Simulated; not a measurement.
```json
{"subject": "1T-VSSe monolayer in a perpendicular field", "lattice_ang": [[3.2225, -0.0, -0.0], [-1.6113, 2.7908, -0.0], [0.0, 0.0, 21.056]], "atoms": [["Se", 0.6667, 0.3333, 0.4274], ["V", 0.0, 1.0, 0.5057], ["S", 0.3333, 0.6667, 0.5726]], "method": "plane-wave DFT, PBE-D3(BJ), built-in PAW (and 1 further level or step)", "program": "unnamed code", "settings_of_one_run": "cutoff 420 eV, 18×18×1 k-mesh, smearing width 0.02585 eV, collinear spin, 1 layers, stack 1T-VSSe monolayer, starting moments -0.04 0.48 -0.01 μB", "cost": "4 runs, 1.9 min in all on 2 threads of Intel Xeon 6975P-C (Granite Rapids), shared host (the runs of this entry)", "notes": "The run is spin-polarised, with a total moment of 0.58 μB a cell (absolute 0.74). The program’s warnings: xc potential rough in thin density. There is no gap over 0.03 eV, with or without the field. For an open d or f shell that can be the fault of a semilocal functional without a Hubbard term. Spin-orbit coupling is left out.", "results": {"gap_without_field": "none", "work_function_upper_face": "5.45 eV", "step_between_the_vacuum_levels": "0.551 eV", "equivalent_conductor_thickness_atoms_held": "5.22 Å"}}
```

[Logs are printed without paths, hosts, clocks, repeated set-up lines and the standing remarks that a program may print on its own settings, such as how far it seeks lower states.]

[Hosts, paths, dates, database ids (printed as entryN), source tags and the programs' standing remarks are cut or masked in the printed files.]

[Maps of the electrostatic potential energy from the program leave out the sawtooth potential of an applied field or a dipole correction, so their vacuum need not be flat; planar profiles and work functions include it.]
